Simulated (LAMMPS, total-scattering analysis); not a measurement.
## Al60Fe40: run and scatter

Aim: the structure of Al60Fe40 at 2310 K, and the X-ray and neutron patterns it would give.

Method: classical molecular dynamics (LAMMPS) with the EAM Al-Fe potential (Mendelev, Srolovitz, Ackland and Han, J. Mater. Res. 20, 208 (2005)). Composition: Al 60.0, Fe 40.0 atom %; 450 atoms.

## The run

The step of 2 fs has to resolve the fastest vibration, that of the lightest atoms and stiffest bonds. The random start is relaxed with capped moves and melted at fixed volume, so that it is forgotten as far as a few ps allow.

The input, in.lmp:

```
# melt and quench of Al60Fe40
units metal
atom_style atomic
boundary p p p
region box block 0 19.5566 0 19.5566 0 19.5566
create_box 2 box
mass 1 26.9815   # Al
mass 2 55.8450   # Fe
create_atoms 1 random 270 4849 NULL overlap 1.84 maxtry 2000
create_atoms 2 random 180 4856 NULL overlap 1.84 maxtry 2000
pair_style eam/fs
pair_coeff * * AlFe_mm.eam.fs Al Fe
neigh_modify delay 0 every 1 check yes
thermo_style custom step time temp pe press density
thermo_modify norm yes
timestep 0.002
thermo 100
minimize 1e-4 1e-4 200 2000
reset_timestep 0
velocity all create 2440 4850 mom yes dist gaussian
fix lim all nve/limit 0.05
fix lan all langevin 2440 2440 0.2 4851 zero yes
thermo 500
run 1000 post no
unfix lim
unfix lan
thermo 1333
fix md all nvt temp 2440 2440 0.2
run 4000 post no
unfix md
thermo 260
fix md all npt temp 2440 2310 0.2 iso 0 0 2
run 1300 post no
unfix md
thermo 1250
fix md all npt temp 2310 2310 0.2 iso 0 0 2
run 2500 post no
unfix md
print "== production at 2310 K"
dump d all custom 200 s0.traj id type xu yu zu
dump_modify d sort id format float %.3f
thermo 100
fix md all npt temp 2310 2310 0.2 iso 0 0 2
run 4000 post no
unfix md
undump d
```

```console
$ lmp -in in.lmp -log none -nocite
```

```text
[a thinned log: between the lines shown up to 5 are left out unmarked, longer gaps are marked]
LAMMPS (22 Jul 2025 - Update 4)
Created orthogonal box = (0 0 0) to (19.5566 19.5566 19.5566)
Created 270 atoms
Created 180 atoms
   Step          Time           Temp          PotEng         Press         Density
         0   0              0             -2.1657717      264652.53      3.8489817
       100   0.2            0             -3.5710896     -67342.404      3.8489817
       123   0.246          0             -3.5840343     -61490.9        3.8489817
Loop time of 0.243569 s on 1 MPI rank(s) for 123 steps with 450 atoms
Minimization stats:
  Stopping criterion = energy tolerance
  Energy initial, next-to-last, final =
     -2.16577171261736   -3.5836866269829  -3.58403433692851
  Force two-norm initial, final = 155.41685 1.5038701
         0   0              2440          -3.5840343     -41268.167      3.8489817
   Step          Time           Temp          PotEng         Press         Density
      3999   7.998          2422.9745     -3.2289348      5914.0541      3.8489817
      5000   10             2288.5528     -3.2244453      1781.6249      3.8489817
      5980   11.96          2329.4643     -3.2461413      9021.8497      3.9410025
   Step          Time           Temp          PotEng         Press         Density
      8800   17.6           2232.2274     -3.240354       6748.3511      3.8847712
Loop time of 3.56943 s on 1 MPI rank(s) for 2500 steps with 450 atoms
== production at 2310 K (one thermo line in eight is kept)
   Step          Time           Temp          PotEng         Press         Density
      8800   17.6           2232.2274     -3.240354       6748.3511      3.8847712
      9600   19.2           2405.5526     -3.2324924      6862.0293      3.8365065
     10400   20.8           2302.0704     -3.2501547     -7622.5801      3.8596477
     11200   22.4           2295.371      -3.2160398      2093.3461      3.8261375
     12000   24             2277.0779     -3.2421503     -8611.1286      3.8406424
     12800   25.6           2241.2186     -3.2464883      1602.0999      3.9162714
Loop time of 5.58147 s on 1 MPI rank(s) for 4000 steps with 450 atoms
```

Run time: 18 s on 1 thread of Arm Neoverse V1, on a shared host, peak memory 0.1 GiB.

## Analysis

S(Q) is the Faber–Ziman total, Σ ci cj fi fj (Sij − 1)/⟨f⟩² + 1. Below 4 Å⁻¹ the partials are summed on the cell's own reciprocal vectors (from 0.32 Å⁻¹) and folded with a Gaussian of σ = 0.07 Å⁻¹; above it they are transforms of g(r) out to 9.7 Å, tapered over the last 40 %. X-rays take neutral-atom form factors, neutrons coherent lengths (Al 3.449, Fe 9.45 fm). G(r) = 4πrρ₀[g(r) − 1] carries the resolution of a Lorch-windowed transform up to 20 Å⁻¹. The patterns are simulated, not measured. An empirical potential describes the real material only near what it was fitted to; melting points and liquid densities can be off by several percent. It is averaged over 21 frames.

| T (K) | state | density (g/cm³) | first clear X-ray maximum (Å⁻¹) | its height (X-ray) | first clear neutron maximum (Å⁻¹) | its height (neutron) | Fe–Fe (Å) | Fe around Fe | Al–Fe (Å) | held | D over the elements, rough (10⁻⁹ m²/s) |
| --- | --- | --- | --- | --- | --- | --- | --- | --- | --- | --- | --- |
| 2310 | liquid | 3.853 | 2.91 | 2.02 | 2.91 | 2.03 | 2.47 | 4.48 | 2.48 | pressure | 14 to 14 |

X-ray S(Q):

```
Q (Å⁻¹)  2310 K
    0.8    0.26
    1.1    0.15
    1.4    0.13
    1.7    0.14
    2.0    0.23
    2.3    0.52
    2.6    1.33
    2.9    2.02
    3.2    1.49
    3.5    0.95
    3.8    0.74
    4.1    0.70
    4.4    0.77
    4.7    0.93
    5.0    1.08
    5.3    1.16
    5.6    1.14
    5.9    1.06
    6.2    0.98
    6.5    0.93
    6.8    0.92
    7.1    0.95
    7.4    0.99
    7.7    1.03
    8.0    1.04
    8.3    1.03
    8.6    1.02
    8.9    1.00
```

At 2310 K the maxima of S(Q), Q in Å⁻¹ (height), are X-ray: 2.91 (2.02), 5.40 (1.16); neutron: 2.91 (2.03), 5.42 (1.16). Weak or low-Q maxima rest on few vectors and may or may not be a real pre-peak: X-ray 0.48 (0.45), neutron 0.48 (0.58). Its shells:

```csv
pair,first peak (Å),g there,first minimum (Å),g there,neighbours,X-ray weight (f = Z),neutron weight
Fe–Fe,2.47,2.7,3.42,0.63,4.5,0.33,0.42
Al–Fe,2.48,2.4,3.62,0.63,"4.5 Fe per Al, 6.7 Al per Fe",0.49,0.46
Al–Al,2.71,2.2,3.78,0.67,7.8,0.18,0.13
```

Bonded neighbours (only these pairs count: cutoffs Al–Al 3.78 Å, Al–Fe 3.62 Å, Fe–Fe 3.42 Å): Al: 9 2.5 %, 10 8.9 %, 11 18 %, 12 26 %, 13 24 %, 14 14 %, 15 5.1 %, 16 1.2 %; Fe: 8 1.9 %, 9 8.1 %, 10 21 %, 11 31 %, 12 23 %, 13 12 %, 14 1.8 %, 15 0.8 %. For Al–Al, Al–Fe and Fe–Fe g doesn't fall to zero at the cutoff, so those shares hang on where it is put.

The tapered transform alone would put 1.99 at the X-ray maximum of 2.91 Å⁻¹, where the reciprocal vectors give 2.02; the two routes agree.

**Reading.** The first Fe–Fe shell holds 4.5 Fe at 2.47 Å, with no empty gap behind it, so neighbours come and go. The first Al–Fe shell holds 4.5 Fe at 2.48 Å, with no empty gap behind it, so neighbours come and go. In Bhatia–Thornton form S_CC/(c₁c₂) peaks at 2.40 Å⁻¹ with 1.13, near 1, so the two kinds mix almost at random. With 11.8 neighbours, Q₁r₁ = 7.5 (Q₁ = 2.91 Å⁻¹, r₁ = 2.57 Å from G(r)) and Q₂/Q₁ = 1.86 this is dense packing: simple liquids give about 7.7 and 1.85.

[Logs are printed without paths, hosts, clocks, repeated set-up lines and the standing remarks that a program may print on its own settings, such as how far it seeks lower states.]
